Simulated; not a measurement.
# Simulated STM of Ir(100)-(2x1)-Mn, hollow site, part 3 of 3

Wanted: filled- and empty-state images of Ir(100)-(2x1)-Mn, hollow site.

Plane-wave DFT, PBEsol, built-in PAW (the session's first sound run).

So far. Step 2 (Relaxation): The work function of the upper face is 3.90 eV. Step 3 (Images and spectra): Over the biases and setpoints the corrugation runs from 0.49 to 1.3 Å.

## Step 4: Varying the input

Level of this step: plane-wave DFT, PBEsol, built-in PAW; Tersoff-Hamann images.

A run with a changed input: it repeats the earlier run that gave the images with kpoints.mp_grid.grid from [12, 22, 1] to [3, 6, 1]; its output block differs too.

input.yaml

```yaml
crystal:
  lattice:
    - [5.4305800795, 0.0, 0.0]
    - [0.0, 2.7152900398, 0.0]
    - [0.0, 0.0, 24.8735751702]
  atoms:
    - { symbol: Ir, position: [0.25, 0.5, 0.3417281168] }
    - { symbol: Ir, position: [0.75, 0.5, 0.3417281168] }
    - { symbol: Ir, position: [0.0, 0.0, 0.4189184678] }
    - { symbol: Ir, position: [0.5, 0.0, 0.4189184678] }
    - { symbol: Ir, position: [0.25, 0.5, 0.4962447795] }
    - { symbol: Ir, position: [0.75, 0.5, 0.495009562] }
    - { symbol: Ir, position: [-0.0076515186, 0.0, 0.5722367656] }
    - { symbol: Ir, position: [0.5076515186, 0.0, 0.5722367656] }
    - { symbol: Mn, position: [0.25, 0.5, 0.6366127323], spin: 3.5 }
magnetization:
  spin_polarized: true
kpoints:
  mp_grid: { grid: [3, 6, 1] }
hamiltonian:
  xc: pbesol
scf:
  occupations: { method: fermi_dirac, width: 0.05 }
  convergence: { dr2_threshold: 1.0e-09 }
  n_extra_bands: 20
efield:
  axis: 3
  dipole_correction: true
  ramp_position: 0.97
  ramp_width: 0.06
output:
  band_densities: [{ e_range: [-0.4, 0] }, { e_range: [0, 0.4] }]
  write_potential: true
  write_density: true
  volumetric_format: npy
```

The run is started by

```
dft run input.yaml --threads 4 --pin off --max-ram 6144MiB --backend cpu --events-out ev --progress --plain --runs-dir out
```

Numbers of over 12 decimals in the logs are rounded to 6 here.

The program printed:

```text
[...]
Crystal: 9 atoms, lattice volume = 366.776 Å³
Basis set: ecut = 420 eV, 7233 PW (Γ)
Bands: 96, of which v1, the nominal top of the filled ones, is band 76 counted from 1 (75 counted from 0)
Symmetry: 4 space group operations
k-points: 8 of 18
[...]
Starting moments: Σ|m| = 3.5 μB on 1 of 9 sites
[...]
SCF iter   1: F=—  HF=-98256.662111 eV  |F-HF|=—  |Δ(HF+E_count)|=         —  Δρ=2.00e-2 (↑1.63e-2 ↓2.00e-2)  dr2=1.06e1  dr2_m=2.25e-1  M=3.515 μB ∫|m|=4.288 μB  β_m=1.00  ethr=3.10e-3  p=0.000 e·Å  D=1.36e-7 V/Å  ΔV_dip=-0.00 eV  dr2_dipole=4.88e-2  V_vac-E_F(+/−)=6.85/6.85 eV  ⟨swp⟩=8.4  Hψ=6972  notcnv=0  defer=26
[...]
SCF iter  15: F=-98255.068630 eV  HF=-98255.068630 eV  |F-HF|=7.28e-11  |Δ(HF+E_count)|=  8.44e-10  Δρ=2.78e-7 (↑2.49e-7 ↓2.78e-7)  dr2=1.83e-10  dr2_m=2.19e-10  M=3.581 μB ∫|m|=4.686 μB  ethr=1.00e-12  p=0.145 e·Å  D=7.16e-2 V/Å  ΔV_dip=-1.78 eV  dr2_dipole=4.11e-11  V_vac-E_F(+/−)=3.92/5.70 eV  ⟨swp⟩=13.3  Hψ=6401  notcnv=0
SCF 1 converged in 15 iterations: F = -98255.068630 eV  dr2 = 1.83e-10
[...]
SCF converged after 15 iterations
Magnetization: 3.5814 μB (77.2907 up, 73.7093 down)
Absolute magnetization: 4.7027 μB (∫|ρ↑−ρ↓|, with the PAW one-centre terms)
[...]
Per-site moments (μB) at R_I (Å): [(-0.023326, 1.120057), (-0.049191, 1.120057), (-0.014667, 1.112110), (-0.014667, 1.112110), (-0.054720, 1.120057), (-0.161057, 1.111856), (-0.026505, 1.040693), (-0.026505, 1.040693), (3.535726, 1.040693)]
Free energy (F): -98255.068630 eV
[...]
Internal energy: -98254.981465 eV  (E = F + TS)
E sigma→0 (E₀):  -98255.025047 eV
Entropy (-TS):   -0.087165 eV (-9.685 meV/atom)
Fermi energy:    5.311507 eV
Dipole field:    D = 0.071585 V/Å  (p = 0.145098 e·Å, saw-weighted, corrected)
Work function:   Φ+ = 3.9205 eV   Φ− = 5.7011 eV
[...]
--- Band table (eV; the first three rows and the last of 16) ---
  k-point 0 ↑: bands = [... 72 lower, 4.5371, 4.7118, 5.1316, 5.1877, 5.2104, 5.3462, 5.3515, 6.0505, ... 16 higher]
  k-point 1 ↑: bands = [... 72 lower, 4.2892, 4.4458, 4.5218, 4.6850, 5.0311, 5.3290, 5.5214, 5.6004, ... 16 higher]
  k-point 2 ↑: bands = [... 72 lower, 4.8319, 4.9099, 5.0417, 5.2882, 5.5704, 5.7829, 5.8837, 6.0345, ... 16 higher]
  k-point 7 ↓: bands = [... 72 lower, 5.8348, 6.1102, 6.3151, 6.4913, 6.4989, 6.8708, 7.0002, 7.0761, ... 16 higher]
--- Band densities, each state counted as filled ---
  window                                       electrons  max residual (eV)  cut levels
  e_range: [-0.4, 0]                 1.944444 + 1.944444             4.1e-6           0
  e_range: [0, 0.4]                  2.388889 + 1.388889             1.3e-5           0
```

It took 34 s on 4 threads of Arm Neoverse V1, shared host; peak memory 1.3 GiB.

| quantity | this run | earlier run | difference |
| --- | --- | --- | --- |
| work function, upper face (eV) | 3.921 | 3.899 | 0.021 |
| work function, lower face (eV) | 5.701 | 5.652 | 0.049 |
| dipole along the normal (e·Å) | 0.1451 | 0.1428 | 0.0023 |
| total moment (μB) | 3.581 | 3.821 | -0.24 |
| decay constant at -0.4 V (Å⁻¹) | 1.151 | 1.098 | 0.053 |
| corrugation at -0.4 V, setpoint from 2.5 Å (Å) | 1.152 | 1.177 | -0.025 |
| decay constant at +0.4 V (Å⁻¹) | 1.180 | 1.042 | 0.14 |

What moves beyond 0.01 in its unit (for the dipole 0.5 % and 5e-5 e·Å, for corrugations under 0.1 Å a tenth of their size): decay constant at +0.4 V (+0.137 Å⁻¹), total moment (-0.24 μB), decay constant at -0.4 V (+0.0526 Å⁻¹), work function, lower face (+0.0493 eV) and dipole along the normal (+0.0023 e·Å), among others.

The change shows in the results, which are not taken further.

## Step 5: Varying the input

Another changed input: it repeats the earlier run that gave the images with total_charge to 1; its output block differs too.

Changes to input.yaml since step 4:

```diff
@@ -18,3 +18,3 @@
 kpoints:
-  mp_grid: { grid: [3, 6, 1] }
+  mp_grid: { grid: [12, 22, 1] }
 hamiltonian:
@@ -35 +35,2 @@
   volumetric_format: npy
+total_charge: 1
```

The program printed:

```text
Error: efield: with total_charge ≠ 0 without external_charges — the saw-weighted dipole of a charged cell depends on the ramp position (the isolated-slab reference a dipole correction restores does not exist for a charged slab), so the field energy is ill-defined under the jellium convention; neutralise the cell or drop the efield: block, which crystal.periodic lets a charged slab do
```

Run time: 0.02 s. Hardware: 4 threads; peak memory 0.032 GiB.

The program refused the input before any cycle.

The program's message: “Error: efield: with total_charge ≠ 0 without external_charges — the saw-weighted dipole of a charged cell depends on the ramp position (the isolated-slab reference a dipole correction restores does no …”

## Step 6: Results

| Quantity | Value |
| --- | --- |
| work function | 3.90 eV |
| filled states, sample bias -0.05 V, setpoint the mean density at 2.5 Å | corrugation 1.1 Å, highest 1.4 Å off the nearest upper atom (Mn) |
| filled states, sample bias -0.05 V, setpoint the mean density at 4 Å | corrugation 0.49 Å, highest 1.4 Å off the nearest upper atom (Mn) |
| filled states, sample bias -0.4 V, setpoint the mean density at 2.5 Å | corrugation 1.2 Å, highest 1.4 Å off the nearest upper atom (Mn) |
| filled states, sample bias -0.4 V, setpoint the mean density at 4 Å | corrugation 0.60 Å, highest 1.4 Å off the nearest upper atom (Mn) |
| filled states, sample bias -1.2 V, setpoint the mean density at 2.5 Å | corrugation 1.3 Å, highest over Mn |
| filled states, sample bias -1.2 V, setpoint the mean density at 4 Å | corrugation 0.69 Å, highest over Mn |
| empty states, sample bias +0.05 V, setpoint the mean density at 4 Å | corrugation 0.73 Å, highest 1.4 Å off the nearest upper atom (Mn) |
| empty states, sample bias +0.4 V, setpoint the mean density at 4 Å | corrugation 0.69 Å, highest 1.4 Å off the nearest upper atom (Mn) |
| empty states, sample bias +1.2 V, setpoint the mean density at 4 Å | corrugation 0.70 Å, highest 1.4 Å off the nearest upper atom (Mn) |

In words: The bright spots lie over a site between the upper atoms or, by bias and height, over Mn in the filled states and over a site between the upper atoms in the empty states, with corrugations from 0.49 to 1.3 Å. Between 3 and 5 Å the density falls as exp(−2κz) with κ from 0.96 to 1.15 Å⁻¹, so the current drops by a factor of 6.8 to 10.0 per ångström. A spin-polarised tip changes the corrugation; over all biases run the largest change is from 1.1 to 1.2 Å. Windows of 0.1 eV or less hold few states of the mesh, so their images are sensitive to sampling. The Tersoff-Hamann model takes an s-wave tip and leaves out forces between tip and sample. Images nearer than 3 Å are at the edge of what it can describe. The in-plane cell was held at the value typed in, not relaxed. The magnetic order is the one reached from the typed start; other orders were not compared. Spin-orbit coupling is left out, which matters for the bands of elements this heavy.

[Logs are printed without paths, hosts, clocks, repeated set-up lines and the standing remarks that a program may print on its own settings, such as how far it seeks lower states.]

[Hosts, paths, dates, database ids (printed as entryN), source tags and the programs' standing remarks are cut or masked in the printed files.]
